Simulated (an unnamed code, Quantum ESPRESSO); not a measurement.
# Band offsets of the CuI/InP(110) superlattice, 5 + 5 layers, a = 5.9 Å, part 4 of 8

Wanted: the band alignment of the CuI/InP(110) superlattice, 5 + 5 layers, a = 5.9 Å.

Quantum ESPRESSO 7.5; plane-wave DFT, LDA, GBRV ultrasoft pseudopotentials; cross-check by the unnamed code with PAW datasets.

So far. Step 3 (Self-consistent run of bulk CuI): The run needed 19 iterations to bring the estimated error under 1e-07 Ry. Step 6 (Macroscopic average of bulk CuI): In a crystal the running mean should be flat; that of average.x keeps a ripple of 0.33 eV. The line-up therefore uses an exact Fourier window on the same potential.

### Step 7. Ground state of bulk InP

System of this step: InP, zinc blende at a = 5.9 Å. Symmetry: F-43m, No. 216, cubic system. Conventional cell: a = 5.900 Å, b = 5.900 Å, c = 5.900 Å, α = 90.00°, β = 90.00°, γ = 90.00°. Nearest to In lie 4 P at 2.55 Å. P has 4 In at 2.55 Å nearest. Farther neighbours are not listed.

b.in reads:

```
&control
  prefix = 'b'
  outdir = './out'
  pseudo_dir = './pseudo'
  calculation = 'scf'
  tprnfor = .true.
/
&system
  ibrav = 0
  nat = 4
  ntyp = 2
  ecutwfc = 40
  ecutrho = 200
  occupations = 'smearing'
  smearing = 'fd'
  degauss = 0.002
/
&electrons
  conv_thr = 1e-07
  mixing_beta = 0.5
  electron_maxstep = 120
/
ATOMIC_SPECIES
  In  114.8180  in_lda_v1.4.uspp.F.UPF
  P   30.9738  p_lda_v1.5.uspp.F.UPF
CELL_PARAMETERS angstrom
  5.90000000000000 0.00000000000000 0.00000000000000
  0.00000000000000 4.17193000900063 0.00000000000000
  0.00000000000000 0.00000000000000 4.17193000900063
ATOMIC_POSITIONS crystal
  In  0.000000000000 0.000000000000 0.000000000000
  P   0.250000000000 0.500000000000 0.000000000000
  In  0.500000000000 0.500000000000 0.500000000000
  P   0.750000000000 0.000000000000 0.500000000000
K_POINTS automatic
  6 8 8 0 0 0
```

Started as:

```sh
$ OMP_NUM_THREADS=1 mpirun -n 4 pw.x -nk 4 -in b.in > b.out
```

Log:

```text
[banner, memory and clock lines left out]
Program PWSCF v.7.5 starts

          URL

     Found identity + ( -0.5000 -0.5000 -0.5000) symmetry
     This is a supercell, fractional translations are disabled
     Message from routine setup:
     using ibrav=0 with symmetry is DISCOURAGED, use correct ibrav instead

     G-vector sticks info

     bravais-lattice index     =            0
     lattice parameter (alat)  =      11.1494  a.u.
     unit-cell volume          =     692.9831 (a.u.)^3
     number of atoms/cell      =            4
     number of atomic types    =            2
     number of electrons       =        36.00
     number of Kohn-Sham states=           22
     kinetic-energy cutoff     =      40.0000  Ry
     charge density cutoff     =     200.0000  Ry
     scf convergence threshold =      1.0E-07
     mixing beta               =       0.5000
     number of iterations used =            8  plain     mixing
     Exchange-correlation=  SLA  PZ   NOGX NOGC
                           (   1   1   0   0   0   0   0)

     celldm(1)=  11.149384  celldm(2)=   0.000000  celldm(3)=   0.000000
     celldm(4)=   0.000000  celldm(5)=   0.000000  celldm(6)=   0.000000

     crystal axes: (cart. coord. in units of alat)
               a(1) = (   1.000000   0.000000   0.000000 )
               a(2) = (   0.000000   0.707107   0.000000 )
               a(3) = (   0.000000   0.000000   0.707107 )

     reciprocal axes: (cart. coord. in units 2 pi/alat)
               b(1) = (  1.000000  0.000000  0.000000 )
               b(2) = (  0.000000  1.414214  0.000000 )
               b(3) = (  0.000000  0.000000  1.414214 )

     PseudoPot. # 1 for In read from file:
     ./pseudo/in_lda_v1.4.uspp.F.UPF
     Pseudo is Ultrasoft + core correction, Zval = 13.0
     Generated by new atomic code, or converted to UPF format
     Using radial grid of  889 points,  6 beta functions with:
                l(1) =   0
                l(2) =   0
                l(3) =   1
                l(4) =   1
                l(5) =   2
                l(6) =   2
     Q(r) pseudized with  6 coefficients,  rinner =    1.400   1.400   1.400
                                                       1.400   1.400

     PseudoPot. # 2 for P  read from file:
     ./pseudo/p_lda_v1.5.uspp.F.UPF
     Pseudo is Ultrasoft + core correction, Zval =  5.0
     Generated by new atomic code, or converted to UPF format
     Using radial grid of  903 points,  6 beta functions with:
                l(1) =   0
                l(2) =   0
                l(3) =   1
                l(4) =   1
                l(5) =   2
                l(6) =   2
     Q(r) pseudized with  8 coefficients,  rinner =    1.300   1.300   1.300
                                                       1.300   1.300

     atomic species   valence    mass     pseudopotential
     In               13.00   114.81800     In( 1.00)
     P                 5.00    30.97380     P ( 1.00)

      8 Sym. Ops. (no inversion) found

   Cartesian axes

     site n.     atom                  positions (alat units)
         1        In     tau(   1) = (   0.0000000   0.0000000   0.0000000  )
         2        P      tau(   2) = (   0.2500000   0.3535534   0.0000000  )
         3        In     tau(   3) = (   0.5000000   0.3535534   0.3535534  )
         4        P      tau(   4) = (   0.7500000   0.0000000   0.3535534  )

     number of k points=    60  Fermi-Dirac smearing, width (Ry)=  0.0020
                       cart. coord. in units 2pi/alat
        k(    1) = (   0.0000000   0.0000000   0.0000000), wk =   0.0052083
        k(    2) = (   0.0000000   0.0000000   0.1767767), wk =   0.0208333
        k(    3) = (   0.0000000   0.0000000   0.3535534), wk =   0.0208333
        k(    4) = (   0.0000000   0.0000000   0.5303301), wk =   0.0208333
        k(    5) = (   0.0000000   0.0000000  -0.7071068), wk =   0.0104167
        k(    6) = (   0.0000000   0.1767767   0.1767767), wk =   0.0208333
        k(    7) = (   0.0000000   0.1767767   0.3535534), wk =   0.0416667
        k(    8) = (   0.0000000   0.1767767   0.5303301), wk =   0.0416667
        k(    9) = (   0.0000000   0.1767767  -0.7071068), wk =   0.0208333
        k(   10) = (   0.0000000   0.3535534   0.3535534), wk =   0.0208333
        k(   11) = (   0.0000000   0.3535534   0.5303301), wk =   0.0416667
        k(   12) = (   0.0000000   0.3535534  -0.7071068), wk =   0.0208333
        k(   13) = (   0.0000000   0.5303301   0.5303301), wk =   0.0208333
        k(   14) = (   0.0000000   0.5303301  -0.7071068), wk =   0.0208333
        k(   15) = (   0.0000000  -0.7071068  -0.7071068), wk =   0.0052083
        k(   16) = (   0.1666667   0.0000000   0.0000000), wk =   0.0104167
        k(   17) = (   0.1666667   0.0000000   0.1767767), wk =   0.0416667
        k(   18) = (   0.1666667   0.0000000   0.3535534), wk =   0.0416667
        k(   19) = (   0.1666667   0.0000000   0.5303301), wk =   0.0416667
        k(   20) = (   0.1666667   0.0000000  -0.7071068), wk =   0.0208333
        k(   21) = (   0.1666667   0.1767767   0.1767767), wk =   0.0416667
        k(   22) = (   0.1666667   0.1767767   0.3535534), wk =   0.0833333
        k(   23) = (   0.1666667   0.1767767   0.5303301), wk =   0.0833333
        k(   24) = (   0.1666667   0.1767767  -0.7071068), wk =   0.0416667
        k(   25) = (   0.1666667   0.3535534   0.3535534), wk =   0.0416667
        k(   26) = (   0.1666667   0.3535534   0.5303301), wk =   0.0833333
        k(   27) = (   0.1666667   0.3535534  -0.7071068), wk =   0.0416667
        k(   28) = (   0.1666667   0.5303301   0.5303301), wk =   0.0416667
        k(   29) = (   0.1666667   0.5303301  -0.7071068), wk =   0.0416667
        k(   30) = (   0.1666667  -0.7071068  -0.7071068), wk =   0.0104167
        k(   31) = (   0.3333333   0.0000000   0.0000000), wk =   0.0104167
        k(   32) = (   0.3333333   0.0000000   0.1767767), wk =   0.0416667
        k(   33) = (   0.3333333   0.0000000   0.3535534), wk =   0.0416667
        k(   34) = (   0.3333333   0.0000000   0.5303301), wk =   0.0416667
        k(   35) = (   0.3333333   0.0000000  -0.7071068), wk =   0.0208333
        k(   36) = (   0.3333333   0.1767767   0.1767767), wk =   0.0416667
        k(   37) = (   0.3333333   0.1767767   0.3535534), wk =   0.0833333
        k(   38) = (   0.3333333   0.1767767   0.5303301), wk =   0.0833333
        k(   39) = (   0.3333333   0.1767767  -0.7071068), wk =   0.0416667
        k(   40) = (   0.3333333   0.3535534   0.3535534), wk =   0.0416667
        k(   41) = (   0.3333333   0.3535534   0.5303301), wk =   0.0833333
[...]
5.5010   5.5011   8.2196   8.2197  11.0198  11.0198

          k = 0.3333 0.1768 0.1768 (  2958 PWs)   bands (ev):

    -7.7603  -7.6901  -7.6095  -7.6038  -7.5733  -7.5611  -7.5112  -7.4923
    -7.4792  -7.4653  -4.3315  -3.3332   1.7063   3.4104   4.0633   4.7003
     5.0953   6.0727   8.8226   9.3677   9.7119  10.3312

          k = 0.3333 0.1768 0.3536 (  2964 PWs)   bands (ev):

    -7.7542  -7.7081  -7.6025  -7.5986  -7.5836  -7.5660  -7.4995  -7.4897
    -7.4782  -7.4708  -4.0314  -3.1631   1.3256   2.5539   3.8214   4.8692
     4.9145   5.9157   8.6908   9.5512  10.5230  10.9428

          k = 0.3333 0.1768 0.5303 (  2952 PWs)   bands (ev):

    -7.7522  -7.7316  -7.5952  -7.5897  -7.5879  -7.5744  -7.4881  -7.4871
    -7.4746  -7.4728  -3.6055  -3.0513   0.9065   1.5908   4.0577   4.9720
     5.0843   5.4316   8.5617   9.1299  10.6203  10.7843

          k = 0.3333 0.1768-0.7071 (  2952 PWs)   bands (ev):

    -7.7475  -7.7473  -7.5903  -7.5899  -7.5825  -7.5823  -7.4861  -7.4859
    -7.4714  -7.4712  -3.2065  -3.2064   0.9581   0.9582   4.5910   4.5910
     5.2148   5.2148   8.6941   8.6942  10.7291  10.7292

          k = 0.3333 0.3536 0.3536 (  2966 PWs)   bands (ev):

    -7.7555  -7.7276  -7.5927  -7.5856  -7.5834  -7.5626  -7.4960  -7.4946
    -7.4778  -7.4745  -3.7437  -2.9881   1.2098   2.2347   3.3290   4.2055
     4.9144   5.5286   9.4254   9.5064  10.4485  11.2389

          k = 0.3333 0.3536 0.5303 (  2968 PWs)   bands (ev):

    -7.7613  -7.7491  -7.5844  -7.5788  -7.5708  -7.5625  -7.5003  -7.4955
    -7.4754  -7.4699  -3.3394  -2.8561   0.9550   1.5508   3.3623   4.0446
     4.9236   4.9934   9.0349   9.3922  10.4508  11.2086

          k = 0.3333 0.3536-0.7071 (  2964 PWs)   bands (ev):

    -7.7616  -7.7615  -7.5789  -7.5787  -7.5644  -7.5640  -7.4997  -7.4995
    -7.4693  -7.4690  -2.9739  -2.9738   1.0091   1.0093   3.7700   3.7700
     4.8293   4.8293   9.0268   9.0268  10.8350  10.8351

          k = 0.3333 0.5303 0.5303 (  2972 PWs)   bands (ev):

    -7.7732  -7.7679  -7.5739  -7.5696  -7.5523  -7.5502  -7.5091  -7.5059
    -7.4714  -7.4674  -2.9787  -2.6674   0.8780   1.2473   3.1358   3.6649
     4.4191   4.6258   8.9101   9.8178  10.0217  11.1136

          k = 0.3333 0.5303-0.7071 (  2974 PWs)   bands (ev):

    -7.7772  -7.7772  -7.5681  -7.5681  -7.5457  -7.5453  -7.5109  -7.5106
    -7.4673  -7.4670  -2.6912  -2.6912   0.9049   0.9051   3.4291   3.4291
     4.2749   4.2749   9.2445   9.2445  10.5019  10.5019

          k = 0.3333-0.7071-0.7071 (  2976 PWs)   bands (ev):

    -7.7839  -7.7839  -7.5635  -7.5635  -7.5399  -7.5397  -7.5138  -7.5137
    -7.4659  -7.4655  -2.5515  -2.5515   0.7839   0.7841   3.6995   3.6995
     3.7150   3.7150   9.6319   9.6319   9.9270   9.9270

          k =-0.5000 0.0000 0.0000 (  2950 PWs)   bands (ev):

    -7.7279  -7.7273  -7.5835  -7.5835  -7.5829  -7.5829  -7.5086  -7.5081
    -7.4699  -7.4694  -4.0705  -4.0704   3.0648   3.0648   5.0820   5.0820
     5.0821   5.0821   8.8130   8.8130   9.3926   9.3927

          k =-0.5000 0.0000 0.1768 (  2948 PWs)   bands (ev):

    -7.7267  -7.7262  -7.5882  -7.5878  -7.5849  -7.5844  -7.5045  -7.5039
    -7.4705  -7.4700  -3.9758  -3.9757   2.7217   2.7218   4.9833   4.9833
     5.1389   5.1390   9.0572   9.0574   9.7057   9.7058

          k =-0.5000 0.0000 0.3536 (  2952 PWs)   bands (ev):

    -7.7289  -7.7286  -7.5949  -7.5946  -7.5888  -7.5883  -7.4932  -7.4927
    -7.4720  -7.4715  -3.7210  -3.7209   1.8862   1.8863   5.0528   5.0528
     5.2844   5.2845   8.7122   8.7123  10.6088  10.6089

          k =-0.5000 0.0000 0.5303 (  2944 PWs)   bands (ev):

    -7.7384  -7.7382  -7.5954  -7.5952  -7.5927  -7.5922  -7.4800  -7.4795
    -7.4733  -7.4728  -3.4120  -3.4119   1.0758   1.0759   5.3322   5.3322
     5.4438   5.4439   8.0665   8.0666  11.0010  11.0012

          k =-0.5000 0.0000-0.7071 (  2952 PWs)   bands (ev):

    -7.7440  -7.7439  -7.5944  -7.5943  -7.5941  -7.5940  -7.4740  -7.4738
    -7.4735  -7.4734  -3.2592  -3.2591   0.7366   0.7367   5.5146   5.5146
     5.5147   5.5148   7.7293   7.7294  11.1764  11.1764

          k =-0.5000 0.1768 0.1768 (  2952 PWs)   bands (ev):

    -7.7262  -7.7258  -7.5912  -7.5908  -7.5852  -7.5849  -7.5010  -7.5005
    -7.4722  -7.4716  -3.8823  -3.8822   2.5275   2.5275   4.5070   4.5070
     5.4161   5.4161   9.4543   9.4544   9.8394   9.8395

          k =-0.5000 0.1768 0.3536 (  2958 PWs)   bands (ev):

    -7.7305  -7.7302  -7.5933  -7.5928  -7.5871  -7.5868  -7.4918  -7.4912
    -7.4754  -7.4749  -3.6304  -3.6303   1.8714   1.8715   4.3288   4.3288
     5.5425   5.5425   9.0907   9.0907  10.7800  10.7801

          k =-0.5000 0.1768 0.5303 (  2970 PWs)   bands (ev):

    -7.7412  -7.7411  -7.5917  -7.5914  -7.5880  -7.5880  -7.4806  -7.4801
    -7.4777  -7.4773  -3.3250  -3.3250   1.1201   1.1202   4.5595   4.5595
     5.4873   5.4873   8.6201   8.6202  10.9418  10.9418

          k =-0.5000 0.1768-0.7071 (  2968 PWs)   bands (ev):

    -7.7471  -7.7469  -7.5921  -7.5918  -7.5867  -7.5864  -7.4794  -7.4789
    -7.4743  -7.4738  -3.1740  -3.1740   0.7937   0.7938   4.7889   4.7890
     5.3454   5.3454   8.4476   8.4476  10.8353  10.8354

          k =-0.5000 0.3536 0.3536 (  2956 PWs)   bands (ev):

    -7.7384  -7.7382  -7.5883  -7.5880  -7.5807  -7.5807  -7.4877  -7.4872
    -7.4820  -7.4815  -3.3865  -3.3864   1.6664   1.6664   3.6673   3.6673
     5.4607   5.4607   9.2769   9.2769  11.3541  11.3542

          k =-0.5000 0.3536 0.5303 (  2972 PWs)   bands (ev):

    -7.7510  -7.7509  -7.5862  -7.5861  -7.5709  -7.5706  -7.4900  -7.4895
    -7.4784  -7.4779  -3.0908  -3.0908   1.1731   1.1733   3.6346   3.6346
     5.1150   5.1150   9.3184   9.3184  10.9017  10.9018

          k =-0.5000 0.3536-0.7071 (  2988 PWs)   bands (ev):

    -7.7570  -7.7569  -7.5859  -7.5857  -7.5668  -7.5664  -7.4920  -7.4915
    -7.4746  -7.4741  -2.9449  -2.9449   0.9044   0.9045   3.7881   3.7882
     4.8592   4.8592   9.4398   9.4398  10.5323  10.5324

          k =-0.5000 0.5303 0.5303 (  2964 PWs)   bands (ev):

    -7.7635  -7.7634  -7.5808  -7.5807  -7.5532  -7.5528  -7.4996  -7.4992
    -7.4756  -7.4751  -2.8074  -2.8074   1.0421   1.0423   3.2636   3.2636
     4.5441   4.5441   9.7781   9.7781  11.1050  11.1051

          k =-0.5000 0.5303-0.7071 (  2964 PWs)   bands (ev):

    -7.7691  -7.7691  -7.5785  -7.5785  -7.5468  -7.5464  -7.5031  -7.5026
    -7.4735  -7.4730  -2.6680  -2.6680   0.8984   0.8986   3.3300   3.3300
     4.1871   4.1871  10.1474  10.1475  10.7138  10.7139

          k =-0.5000-0.7071-0.7071 (  2960 PWs)   bands (ev):

    -7.7746  -7.7746  -7.5750  -7.5750  -7.5404  -7.5401  -7.5064  -7.5061
    -7.4724  -7.4719  -2.5320  -2.5320   0.8223   0.8225   3.5561   3.5561
     3.5860   3.5860  10.6484  10.6485  10.6591  10.6591

     the Fermi energy is     6.6765 ev

!    total energy              =    -297.40505803 Ry
     estimated scf accuracy    <       0.00000002 Ry
     smearing contrib. (-TS)   =      -0.00000047 Ry
     internal energy E=F+TS    =    -297.40505756 Ry

     The total energy is F=E-TS. E is the sum of the following terms:
     one-electron contribution =    -113.55348203 Ry
     hartree contribution      =      80.63466406 Ry
     xc contribution           =     -86.23156532 Ry
     ewald contribution        =    -178.25467427 Ry

     convergence has been achieved in   8 iterations

     Forces acting on atoms (cartesian axes, Ry/au):

     atom    1 type  1   force =     0.00000000    0.00000000    0.00000000
     atom    2 type  2   force =    -0.00000204    0.00000000    0.00000000
     atom    3 type  1   force =     0.00000000    0.00000000    0.00000000
     atom    4 type  2   force =     0.00000204    0.00000000    0.00000000

     Total force =     0.000003     Total SCF correction =     0.000118
     SCF correction compared to forces is large: reduce conv_thr to get better values

     XML data file, charge density, pseudopotentials, collected wavefunctions

```

This step gave:

| Property | Result |
| --- | --- |
| free energy | -4046.4020 eV |
| Fermi energy | 6.676 eV |

(Part 4 of 8 ends here.)

[Logs are printed without paths, hosts, clocks, repeated set-up lines and the standing remarks that a program may print on its own settings, such as how far it seeks lower states.]

[Hosts, paths, dates, database ids (printed as entryN), source tags and the programs' standing remarks are cut or masked in the printed files.]

[Maps of the electrostatic potential energy from the unnamed code leave out the sawtooth potential of an applied field or a dipole correction, so their vacuum need not be flat; planar profiles and work functions include it.]
